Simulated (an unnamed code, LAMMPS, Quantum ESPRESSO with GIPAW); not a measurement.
# Reading the 17O spectrum of a model amorphous phosphorus-doped silica

The model is an amorphous phosphorus-doped silica of 47 atoms, P4Si11O32, relaxed by DFT. Its 17O parameters were calculated by GIPAW (PBE, shifts against liquid water), field gradients by PAW.

Simulated spectrum: 17O fast MAS, 16.4 T (94.7 MHz), central transition to second order, lines broadened by 4 ppm; rigid lattice, with dipolar and J couplings and satellite transitions left out.

| δ (ppm) | intensity |
| --- | --- |
| 137.2 | 0.00 |
| 130.8 | 0.00 |
| 124.4 | 0.00 |
| 117.9 | 0.00 |
| 111.5 | 0.10 |
| 105.1 | 0.08 |
| 98.7 | 0.19 |
| 98.1 | 0.19 |
| 92.2 | 0.15 |
| 85.8 | 0.13 |
| 79.4 | 0.12 |
| 73.0 | 0.16 |
| 66.5 | 0.29 |
| 60.1 | 0.35 |
| 53.7 | 0.52 |
| 47.3 | 0.58 |
| 40.9 | 0.73 |
| 40.3 | 0.73 |
| 34.4 | 0.71 |
| 28.0 | 0.97 |
| 21.6 | 0.98 |
| 20.0 | 1.00 |
| 15.2 | 0.83 |
| 8.7 | 0.64 |
| 2.3 | 0.60 |
| -4.1 | 0.51 |
| -10.5 | 0.38 |
| -17.0 | 0.19 |
| -23.4 | 0.09 |
| -29.8 | 0.06 |
| -36.2 | 0.04 |
| -42.7 | 0.02 |
| -49.1 | 0.01 |
| -55.5 | 0.00 |
| -61.9 | 0.00 |
| -68.4 | 0.00 |
| -74.8 | 0.00 |
| -81.2 | 0.00 |
| -87.1 | 0.00 |

Well-separated maxima, weaker and overlapping ones left out (ppm: height): 98.1: 0.19, 40.3: 0.73, 20.0: 1.00.

```
line  δ_iso (ppm)  |C_Q| (MHz)   η_Q
   1        117.6         4.62  0.17
   2        108.2         8.46  0.54
   3        107.1         5.09  0.12
   4        105.3         7.31  0.10
   5         85.6         7.90  0.14
   6         84.3         7.57  0.25
   7         84.0         8.20  0.15
   8         81.4         7.70  0.41
   9         80.7         7.77  0.26
  10         78.8         7.87  0.26
  11         77.6         7.99  0.25
  12         75.5         8.25  0.19
  13         73.8         8.48  0.04
  14         73.6         7.82  0.31
  15         70.0         8.93  0.17
  16         66.3         6.81  0.10
  17         55.1         7.75  0.39
  18         54.8         7.92  0.29
  19         54.6         5.44  0.39
  20         54.3         6.43  0.55
  21         51.4         5.93  0.18
  22         48.2         3.14  0.23
  23         44.5         6.36  0.14
  24         43.2         6.69  0.15
  25         42.9         7.10  0.14
  26         41.8         6.75  0.10
  27         40.4         6.94  0.13
  28         39.3         6.95  0.13
  29         38.4         6.46  0.35
  30         37.7         6.01  0.45
  31         34.2         6.65  0.12
  32         32.0         7.04  0.03
```

**Question.** What surrounds the O atoms behind each line?

In the model: non-bridging P-O: lines 1, 3; bridging P-O-P: line 2; bridging P-O-Si: lines 4, 5, 6, 7, 8, 9, 10, 11, 12, 13, 14, 15; bridging Si-O-Si: lines 16, 17, 18, 19, 20, 21, 23, 24, 25, 26, 27, 28, 29, 30, 31, 32; non-bridging Si-O: line 22. Some classes lie closer than the error of the calculation, or overlap, so these parameters alone don't settle every line.

```
atom       surroundings  mean bond (Å)  bridge angle (°)  δ_iso (ppm)
 O33   non-bridging P-O          1.468                 -        117.6
 O44     bridging P-O-P          1.608               125        108.2
 O47   non-bridging P-O          1.464                 -        107.1
 O23    bridging P-O-Si          1.697               155        105.3
 O16    bridging P-O-Si          1.647               146         85.6
 O43    bridging P-O-Si          1.623               129         84.3
 O28    bridging P-O-Si          1.624               141         84.0
 O25    bridging P-O-Si          1.610               135         81.4
 O46    bridging P-O-Si          1.610               144         80.7
 O19    bridging P-O-Si          1.626               134         78.8
 O39    bridging P-O-Si          1.602               143         77.6
 O41    bridging P-O-Si          1.615               146         75.5
 O22    bridging P-O-Si          1.626               155         73.8
 O27    bridging P-O-Si          1.607               141         73.6
 O35    bridging P-O-Si          1.616               162         70.0
 O40   bridging Si-O-Si          1.629               151         66.3
 O26   bridging Si-O-Si          1.645               179         55.1
 O21   bridging Si-O-Si          1.683               162         54.8
 O36   bridging Si-O-Si          1.627               134         54.6
 O45   bridging Si-O-Si          1.636               139         54.3
 O32   bridging Si-O-Si          1.635               143         51.4
 O37  non-bridging Si-O          1.538                 -         48.2
 O30   bridging Si-O-Si          1.615               155         44.5
 O42   bridging Si-O-Si          1.628               154         43.2
 O38   bridging Si-O-Si          1.628               171         42.9
 O31   bridging Si-O-Si          1.643               148         41.8
 O17   bridging Si-O-Si          1.637               148         40.4
 O18   bridging Si-O-Si          1.612               158         39.3
 O24   bridging Si-O-Si          1.615               150         38.4
 O34   bridging Si-O-Si          1.634               126         37.7
 O29   bridging Si-O-Si          1.608               162         34.2
 O20   bridging Si-O-Si          1.630               154         32.0
```

Non-bridging oxygens have smaller couplings than bridging ones (mean P_Q 4.3 against 7.4 MHz). The shares of structural units belong to this one small cell, cooled at 100 K/ps, and are not those of a real glass. In tests on four oxide crystals this set-up gave field gradients 4 to 9 % above those of a second PAW code at oxygen, and 6 % below at Al in corundum. The response used a single k-point, (¼, ¼, ¼). In tests on three oxide cells of about 25 atoms that left errors of 1 to 3.5 ppm on Si and Al, under 1 ppm on B, Li and H and 5 to 12 ppm on O (r.m.s., against a shifted 2×2×2 mesh); other nuclei were not tested. Spans missed by up to 10 ppm on Si and Al and by tens of ppm on O, so none are given for anions. The reference line of 17O has a scatter of 5.0 ppm. With no modifier, H or F in the cell, an oxygen on one silicon alone is a defect left by the quench.

Wall times in the study that this comes from, which may hold more runs than are used here (PBE, Si11P4O32, 47 atoms), on shared hosts:

| program | run | k-mesh | cutoff | hardware | wall time |
| --- | --- | --- | --- | --- | --- |
| unnamed code | SCF and fields at the nuclei | 2×2×2 | 420 eV | 4 threads of Arm Neoverse V1 | 36 s |

Each time is that of one step. Some steps read the files of earlier runs, which need not all be listed here.

[Logs are printed without paths, hosts, clocks, repeated set-up lines and the standing remarks that a program may print on its own settings, such as how far it seeks lower states.]

[Hosts, paths, dates, database ids (printed as entryN), source tags and the programs' standing remarks are cut or masked in the printed files.]

[Where a shifted k mesh is named, it is that of the shielding runs; field gradients and relaxations by the unnamed code can have run on the unshifted mesh.]

[This study's Quantum ESPRESSO runs used a patched development version (8.0dev).]
